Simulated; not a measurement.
# Barriers and T(E) in SiC/Cd, part 4 of 5

Is SiC/Cd a contact for electrons or for holes? The semiconductor is SiC zinc blende(111), undoped, with its far face capped by hydrogen, and the metal is Cd hcp(0001), with SiC wurtzite(0001) between them (whole bilayers). After relaxation the nearest pair at the metal is Cd–Si at 3.09 Å, at a slant. The common net has a side of 3.09 Å, which strains the semiconductor by -0.2 %, the layer between by +0.0 % and the metal by +2.0 %, against typed lattice constants near PBE's. The first steps treat the bulk crystals alone.

PBE DFT, plane waves, PAW files (the session's first sound run).

So far, transmission at the Fermi level (a spin, zone mean): step 5 (the contact's transmission, atomic planes in the barrier 8 …) 7.2e-4. Also channels of the lower lead: step 5 0.00926.

## (6) T(E) from the semiconductor into the metal, atomic planes in the barrier 16, gap between the electrodes 22.88 Å

Level of this step: PBE DFT, plane waves, PAW files; ballistic transmission by layer matching between semi-infinite leads.

System of this step: SiC/Cd. The cell holds 43 atoms: 15 C, 15 Si, 12 Cd and 1 H. Cell: a = 3.090 Å, b = 3.090 Å, c = 84.845 Å, α = 90.0°, β = 90.0°, γ = 120.0°. Regions: left electrode, 14 atoms (7 C and 7 Si); barrier, 16 atoms (8 C and 8 Si); right electrode, 12 atoms (12 Cd). Vacuum lies along c.

A thicker layer between them.

The input, input.yaml:

```yaml
crystal:
  lattice:
    - [3.09, 0.0, 0.0]
    - [-1.545, 2.6760184977, 0.0]
    - [0.0, 0.0, 84.8450886022]
  atoms:
    - { symbol: C, position: [0.66666667, 0.33333333, 0.095468107] }
    - { symbol: Si, position: [0.0, 0.0, 0.102930599] }
    - { symbol: C, position: [0.0, 0.0, 0.1252831915] }
    - { symbol: Si, position: [0.33333333, 0.66666667, 0.1327456835] }
    - { symbol: C, position: [0.33333333, 0.66666667, 0.1550982761] }
    - { symbol: Si, position: [0.66666667, 0.33333333, 0.162560768] }
    - { symbol: C, position: [0.66666667, 0.33333333, 0.1849133606] }
    - { symbol: Si, position: [0.0, 0.0, 0.1923758525] }
    - { symbol: C, position: [0.0, 0.0, 0.2147284451] }
    - { symbol: Si, position: [0.33333333, 0.66666667, 0.222190937] }
    - { symbol: C, position: [0.33333333, 0.66666667, 0.2445435296] }
    - { symbol: Si, position: [0.66666667, 0.33333333, 0.2520060216] }
    - { symbol: C, position: [0.66666667, 0.33333333, 0.2743536892] }
    - { symbol: Si, position: [0.0, 0.0, 0.2818056625] }
    - { symbol: C, position: [0.0, 0.0, 0.3041693115] }
    - { symbol: Si, position: [0.33333333, 0.66666667, 0.3116657236] }
    - { symbol: C, position: [0.33333333, 0.66666667, 0.3341099355] }
    - { symbol: Si, position: [0.0, 0.0, 0.3415922769] }
    - { symbol: C, position: [0.0, 0.0, 0.3640448639] }
    - { symbol: Si, position: [0.33333333, 0.66666667, 0.3715227517] }
    - { symbol: C, position: [0.33333333, 0.66666667, 0.3940804292] }
    - { symbol: Si, position: [0.0, 0.0, 0.4015627706] }
    - { symbol: C, position: [0.0, 0.0, 0.4240153576] }
    - { symbol: Si, position: [0.33333333, 0.66666667, 0.4314932454] }
    - { symbol: C, position: [0.33333333, 0.66666667, 0.4540509229] }
    - { symbol: Si, position: [0.0, 0.0, 0.4615332644] }
    - { symbol: C, position: [0.0, 0.0, 0.4839858513] }
    - { symbol: Si, position: [0.33333333, 0.66666667, 0.4914637391] }
    - { symbol: C, position: [0.33333333, 0.66666667, 0.5140214166] }
    - { symbol: Si, position: [0.0, 0.0, 0.5217707361] }
    - { symbol: Cd, position: [0.33333333, 0.66666667, 0.5515212481] }
    - { symbol: Cd, position: [0.66666667, 0.33333333, 0.58178242] }
    - { symbol: Cd, position: [0.33333333, 0.66666667, 0.6119105473] }
    - { symbol: Cd, position: [0.66666667, 0.33333333, 0.645864564] }
    - { symbol: Cd, position: [0.33333333, 0.66666667, 0.6798185807] }
    - { symbol: Cd, position: [0.66666667, 0.33333333, 0.7137725974] }
    - { symbol: Cd, position: [0.33333333, 0.66666667, 0.7477266141] }
    - { symbol: Cd, position: [0.66666667, 0.33333333, 0.7816806308] }
    - { symbol: Cd, position: [0.33333333, 0.66666667, 0.8156346475] }
    - { symbol: Cd, position: [0.66666667, 0.33333333, 0.8495886642] }
    - { symbol: Cd, position: [0.33333333, 0.66666667, 0.8835426809] }
    - { symbol: Cd, position: [0.66666667, 0.33333333, 0.9174966976] }
    - { symbol: H, position: [0.66666667, 0.33333333, 0.0825033024] }
kpoints:
  mp_grid: { grid: [12, 12, 1] }
scf:
  occupations: { method: fermi_dirac, width: 0.1 }
  max_iter: 150
hamiltonian:
  xc: pbe
efield:
  axis: 3
  dipole_correction: true
output:
  transmission:
    kmesh: [18, 18]
    e_range: [-2.5, 2.5]
    de: 0.05
    leads: [[5, 7], [36, 38]]
  dos: { projected: true, e_range: [-6, 5], de: 0.05 }
  write_potential: true
  write_density: true
  volumetric_format: npy
```

Command:

```sh
$ dft run input.yaml --threads 4 --pin off --max-ram 16384MiB --backend cpu --events-out ev --progress --plain --runs-dir out
```

Numbers of over 12 decimals in the logs are rounded to 6 here.

The log of the run:

```text
[...]
Crystal: 43 atoms, lattice volume = 701.575 Å³
Basis set: ecut = 420 eV, 13639 PW (Γ)
Bands: 224, of which v1, the nominal top of the filled ones, is band 181 counted from 1 (180 counted from 0)
Symmetry: 6 space group operations
[...]
k-points: 19 of 144 (time reversal used)
[...]
SCF iter   1: F=—  HF=-112375.726418 eV  |F-HF|=—  |Δ(HF+E_count)|=         —  Δρ=2.88e-3  dr2=8.90e0  ethr=1.77e-3  p=-0.031 e·Å  D=-8.08e-3 V/Å  ΔV_dip=0.69 eV  dr2_dipole=6.24e0  V_vac-E_F(+/−)=3.19/2.74 eV  ⟨swp⟩=8.2  Hψ=18840  notcnv=0  defer=317
[...]
SCF iter  25: F=-112375.634235 eV  HF=-112375.634235 eV  |F-HF|=3.96e-9  |Δ(HF+E_count)|=  5.82e-11  Δρ=1.20e-7  dr2=1.62e-9  ethr=1.50e-11  p=-0.043 e·Å  D=-1.11e-2 V/Å  ΔV_dip=0.94 eV  dr2_dipole=1.89e-9  V_vac-E_F(+/−)=3.54/2.82 eV  ⟨swp⟩=1.0  Hψ=8224  notcnv=0
[...]
SCF 1 converged in 25 iterations: F = -112375.634235 eV  dr2 = 1.62e-9
[...]
transmission: 284 of 2812 steps passed
transmission: 564 of 2812 steps passed
[...]
transmission: 2812 of 2812 steps passed
[...]
SCF converged after 25 iterations
an eigenvalue changed by more than its tolerance at an iteration that met the thresholds in force, so the SCF went on 1 time: the last check found none over its tolerance
Free energy (F): -112375.634235 eV
[...]
Internal energy: -112375.486748 eV  (E = F + TS)
E sigma→0 (E₀):  -112375.560491 eV
Entropy (-TS):   -0.147487 eV (-3.430 meV/atom)
Fermi energy:    9.707684 eV
Dipole field:    D = -0.011105 V/Å  (p = -0.043056 e·Å, saw-weighted, corrected)
Work function:   Φ+ = 3.5372 eV (in doubt: plateau slope 1.7e0 eV/Å)   Φ− = 2.8234 eV (in doubt: plateau slope 3.9e-2 eV/Å)
[...]
--- Band table (eV; the first three rows and the last of 19) ---
  k-point 0: bands = [... 177 lower, 8.1986, 8.2492, 8.2492, 8.3794, 8.3794, 9.0679, 10.0656, 11.0457, ... 39 higher]
  k-point 1: bands = [... 177 lower, 8.0189, 8.1206, 8.1712, 8.3036, 8.3417, 9.2236, 10.2110, 11.1792, ... 39 higher]
  k-point 2: bands = [... 177 lower, 7.8905, 7.9344, 8.0813, 8.2087, 8.8076, 9.6801, 10.6317, 11.5590, ... 39 higher]
  k-point 18: bands = [... 177 lower, 10.0257, 10.0950, 10.1544, 10.2218, 10.3510, 10.3887, 10.5747, 10.6295, ... 39 higher]
--- Transmission ---
  basis      : 73 plane waves across, 76 finite elements along
  points     : 37, standing for a mesh of 18 x 18
[...]
channels       : 9.259259e-3 a spin
[...]
slowest decay  : 0.0623 /Å at (0.4444, 0.0000)
[...]
channels       : 7.191358e-1 a spin
[...]
slowest decay  : 0.0431 /Å at (0.2778, 0.0556)
  junction   : crystal 0 to crystal 1, 19.48 to 62.00 Å
    transmission   : 3.206968e-6 a spin
[...]
```

Elapsed: 5.5 min, on 4 threads of Arm Neoverse V2, shared host; peak memory 5 GiB; 22 min of CPU time.

This step gave:

- free energy: -112375.6342 eV
- Fermi energy: 9.708 eV
- transmission at the Fermi level (a spin, zone mean): 3.21e-6
- potential step in the lower lead: 66 meV
- potential step in the upper lead: 13.7 meV

One spin. The transmission, zone mean by energy, zero at the Fermi level:

energy (eV), transmission, zone mean and a bar:
```
    -2.50      0.139 ################
    -2.35      0.032 ####
    -2.25      0.045 #####
    -2.10      0.045 #####
    -1.95      0.048 #####
    -1.80      0.039 ####
    -1.70      0.008 #
    -1.55      0.001 
    -1.40      0.000 
    -1.30      0.000 
    -1.15      0.000 
    -1.00      0.000 
    -0.90      0.000 
    -0.75      0.000 
    -0.60      0.000 
    -0.45      0.000 
    -0.35      0.000 
    -0.20      0.000 
    -0.05      0.000 
     0.00      0.000 
     0.05      0.000 
     0.20      0.000 
     0.35      0.000 
     0.45      0.000 
     0.60      0.000 
     0.75      0.000 
     0.90      0.000 
     1.00      0.000 
     1.15      0.000 
     1.30      0.000 
     1.40      0.001 
     1.55      0.025 ###
     1.70      0.042 #####
     1.80      0.079 #########
     1.90      0.171 ###################
     1.95      0.144 ################
     2.10      0.167 ###################
     2.25      0.211 ########################
     2.35      0.269 ##############################
     2.50      0.189 #####################
```

One spin. The open channels, zone mean by energy, zero at the Fermi level:

```
energy (eV)  lower lead  upper lead
     -2.400       0.972       0.725
     -2.200       0.676       0.744
     -2.000       0.472       0.753
     -1.800       0.306       0.781
     -1.600       0.157       0.799
     -1.400           0       0.762
     -1.200           0       0.818
     -1.000           0       0.744
     -0.800           0       0.781
     -0.600           0       0.762
     -0.400           0       0.651
     -0.200           0       0.651
      0.000     0.00926       0.719
      0.200      0.0648       0.904
      0.400       0.102       0.910
      0.600       0.139       0.892
      0.800       0.176        1.04
      1.000       0.231        1.05
      1.200       0.306        1.08
      1.400       0.343        1.17
      1.600       0.472        1.13
      1.800       0.528        1.27
      2.000       0.602        1.20
      2.200       0.639        1.25
      2.400       0.769        1.35
```

Transmission over k1 and k2. At 0.0000 eV from the Fermi level.

Ten even steps from '_' (0.00 × 1e-4) to '@' (3.46 × 1e-4):
```
____________________________________
____________________________________
____________________________________
____________________________________
____________________________________
____________________________________
____________________________________
____________________________________
@@__________________________________
____________________________________
____________________________________
____________________________________
____________________________________
____________________________________
____________________________________
____________________________________
____________________________________
@@________________@@________________
```
Columns: k1 (b1) from -0.5 to 0.444; rows upwards: k2 (b2) from -0.5 to 0.444.

Projected DOS an atom over height of the atomic layer and energy from the Fermi level. Layers: H C Si C Si C Si C Si C Si C Si C Si C Si C Si C Si C Si C Si C Si C Si C Si Cd Cd Cd Cd Cd Cd Cd Cd Cd Cd Cd Cd; projections on atoms miss part of the total, and the computed bands can run out at the top of the range; a column is the mean of 3 neighbouring layers, the last of those left over.

Ten even steps from '0' (0.00 states/eV) to '9' (0.79 states/eV), each cell a mean:
```
333233434310000
334343323310000
334333434420000
224343433320000
212122333220000
111112333221111
011111211121111
000010000021111
000000000022222
000000000032222
000000000021111
000000000011111
000000000022222
222211011222223
253533232433223
374646464623333
475758696733333
486758676732223
376757575722223
475656464622332
454555454532222
443444443422222
```
Columns: height of the atomic layer (Å) from 7.94 to 77.8 (not evenly spaced); rows upwards: energy from the Fermi level (eV) from -6 to 5.

The semiconductor's channels close between -1.45 and -0.05 eV. In the worse lead the potential repeats within 66 meV, which the program flags as too much for a lead, so a field runs through the lead, as a polar stacking gives, or the lead is short. At one or more of this run's solves the program warned of density in the dipole ramp over its bound, where dipole, forces and levels can be off.

[end of part 4 of 5]

[Logs are printed without paths, hosts, clocks, repeated set-up lines and the standing remarks that a program may print on its own settings, such as how far it seeks lower states.]

[Hosts, paths, dates, database ids (printed as entryN), source tags and the programs' standing remarks are cut or masked in the printed files.]
